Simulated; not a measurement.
# Simulated STM of V monolayer on Mo(100), started ferromagnetic, part 2 of 2

What would an STM show on V monolayer on Mo(100), started ferromagnetic at several biases?

Plane-wave DFT, PBE, built-in PAW (the session's first sound run).

So far, work function, upper face (eV): step 2 (relaxing the slab) 3.57.

**3. Images and spectra (continued)**

Band density in the ca plane at fractional y = 0.000, with atoms of Mo and V within 0.2 Å of it.

Ten steps, logarithmic in the rise over the least value, from '0' (0.0 Å⁻³) to '9' (1.5 Å⁻³), each cell a mean:
```
11122344542222445531235897421000000000000000
12223344432222344421234676421000000000000000
23334332222223333222233444321000000000000000
34555431113333322223333333211000000000000000
35677531124444322134444332211000000000000000
35676521124444321135443332211000000000000000
35677531124444321135443332211000000000000000
35666531123443322224443332211000000000000000
24444432122333322222233333211000000000000000
22233333322222344321234555321000000000000000
11222344542222455431235787421000000000000000
11112244432222345432235998421000000000000000
```
Columns run along c (16.0 Å, from fractional 0.30 to 0.95 of the cell), rows up along a (4.5 Å). Atoms in or near the plane, at fractional coordinates: Mo at (0.34, 0.50), Mo at (0.41, 0.00), Mo at (0.47, 0.50), Mo at (0.53, 0.00), Mo at (0.60, 0.50), V at (0.65, 0.00).

By hand: a state at energy E under a flat barrier decays with κ = 0.512 √(barrier in eV) Å⁻¹. For the window at +0.3 V the mean barrier is 3.55 − (+0.15) = 3.40 eV, so κ = 0.94 Å⁻¹ for states at the zone centre; the fit gives 0.92 Å⁻¹. It is smaller, as where the barrier has not reached its full height so near the surface.

Over the biases and setpoints the corrugation runs from 0.016 to 0.18 Å.

**4. Varying the input**

A run with a changed input: it repeats the earlier run that gave the images with kpoints.mp_grid.grid from [14, 14, 1] to [4, 4, 1]; its output block differs too.

Contents of input.yaml:

```yaml
crystal:
  lattice:
    - [4.4547727215, 0.0, 0.0]
    - [0.0, 4.4547727215, 0.0]
    - [0.0, 0.0, 24.8688636364]
  atoms:
    - { symbol: Mo, position: [0.0, 0.5, 0.3417928589] }
    - { symbol: Mo, position: [0.5, 0.0, 0.3417928589] }
    - { symbol: Mo, position: [0.0, 0.0, 0.4051250651] }
    - { symbol: Mo, position: [0.5, 0.5, 0.4051250651] }
    - { symbol: Mo, position: [0.0, 0.5, 0.4680716504] }
    - { symbol: Mo, position: [0.5, 0.0, 0.4680716504] }
    - { symbol: Mo, position: [0.0, 0.0, 0.5317417547] }
    - { symbol: Mo, position: [0.5, 0.5, 0.5317417547] }
    - { symbol: Mo, position: [0.0, 0.5, 0.5962721691] }
    - { symbol: Mo, position: [0.5, 0.0, 0.5962721691] }
    - { symbol: V, position: [0.0, 0.0, 0.6506516509], spin: 3.0 }
    - { symbol: V, position: [0.5, 0.5, 0.6506516509], spin: 3.0 }
magnetization:
  spin_polarized: true
kpoints:
  mp_grid: { grid: [4, 4, 1] }
hamiltonian:
  xc: pbe
scf:
  occupations: { method: fermi_dirac, width: 0.05 }
  convergence: { dr2_threshold: 1.0e-09 }
  n_extra_bands: 25
efield:
  axis: 3
  dipole_correction: true
  ramp_position: 0.97
  ramp_width: 0.06
output:
  band_densities: [{ e_range: [-1.0, 0] }, { e_range: [0, 1.0] }]
  write_potential: true
  write_density: true
  volumetric_format: npy
```

On the command line:

```console
$ dft run input.yaml --threads 4 --pin off --max-ram 6144MiB --backend cpu --events-out ev --progress --plain --runs-dir out
```

Elapsed: 42 s, on 4 threads of Arm Neoverse V1, shared host; peak memory 1.6 GiB; 2.6 min of CPU time.

| quantity | this run | earlier run | difference |
| --- | --- | --- | --- |
| work function, upper face (eV) | 3.644 | 3.551 | 0.093 |
| work function, lower face (eV) | 3.967 | 3.952 | 0.016 |
| dipole along the normal (e·Å) | 0.03544 | 0.04395 | -0.0085 |
| total moment (μB) | 3.057 | 2.954 | 0.10 |
| decay constant at -1 V (Å⁻¹) | 1.016 | 1.011 | 0.0049 |
| corrugation at -1 V, setpoint from 3.5 Å (Å) | 0.05499 | 0.05862 | -0.0036 |
| corrugation at -1 V, setpoint from 3.5 Å, polarised tip (Å) | 0.02358 | 0.03660 | -0.013 |
| decay constant at +1 V (Å⁻¹) | 0.8842 | 0.8915 | -0.0073 |
| corrugation at +1 V, setpoint from 3.5 Å (Å) | 0.1203 | 0.1209 | -6.9e-4 |

What moves beyond 0.01 in its unit (for the dipole 0.5 % and 5e-5 e·Å, for corrugations under 0.1 Å a tenth of their size): dipole along the normal (-0.00851 e·Å), work function, upper face (+0.0931 eV), total moment (+0.104 μB), corrugation at -1 V, setpoint from 3.5 Å, polarised tip (-0.013 Å) and work function, lower face (+0.0156 eV).

The change shows in the results, which are not taken further.

**5. A changed input**

An input spoilt on purpose, to show how the run answers: it repeats the earlier run that gave the images with total_charge to -4, and scf.max_iter set to 75; its output block differs too.

Changes to input.yaml since step 4:

```diff
@@ -21,3 +21,3 @@
 kpoints:
-  mp_grid: { grid: [4, 4, 1] }
+  mp_grid: { grid: [14, 14, 1] }
 hamiltonian:
@@ -28,2 +28,3 @@
   n_extra_bands: 25
+  max_iter: 75
 efield:
@@ -38 +39,2 @@
   volumetric_format: npy
+total_charge: -4
```

Run time: 0.02 s. Hardware: 4 threads; peak memory 0.032 GiB.

The input was rejected at the start.

The program's message: “Error: efield: with total_charge ≠ 0 without external_charges — the saw-weighted dipole of a charged cell depends on the ramp position (the isolated-slab reference a dipole correction restores does no …”

The fault put into the input: a net charge in a cell with a dipole correction and no gate.

**6. Summary of results**

- work function: 3.55 eV
- filled states, sample bias -0.3 V, setpoint the mean density at 3.5 Å: corrugation 0.054 Å, highest over Mo
- filled states, sample bias -1 V, setpoint the mean density at 3.5 Å: corrugation 0.059 Å, highest over Mo
- filled states, sample bias -2 V, setpoint the mean density at 3.5 Å: corrugation 0.065 Å, highest over Mo
- empty states, sample bias +0.3 V, setpoint the mean density at 3.5 Å: corrugation 0.016 Å, highest over V
- empty states, sample bias +1 V, setpoint the mean density at 3.5 Å: corrugation 0.12 Å, highest over V
- empty states, sample bias +2 V, setpoint the mean density at 3.5 Å: corrugation 0.18 Å, highest over V

What this shows: The bright spots lie over Mo in the filled states and over V in the empty states, with corrugations from 0.016 to 0.18 Å. Between 3 and 5 Å the density falls as exp(−2κz) with κ from 0.86 to 1.04 Å⁻¹, so the current drops by a factor of 5.6 to 8.1 per ångström. A spin-polarised tip changes the corrugation; over all biases run the largest change is from 0.12 to 0.16 Å. The Tersoff-Hamann model takes an s-wave tip and leaves out forces between tip and sample. The in-plane cell was held at the value typed in, not relaxed. The magnetic order is the one reached from the typed start; other orders were not compared. Spin-orbit coupling is left out, which matters for the bands of elements this heavy.

[Logs are printed without paths, hosts, clocks, repeated set-up lines and the standing remarks that a program may print on its own settings, such as how far it seeks lower states.]

[Hosts, paths, dates, database ids (printed as entryN), source tags and the programs' standing remarks are cut or masked in the printed files.]
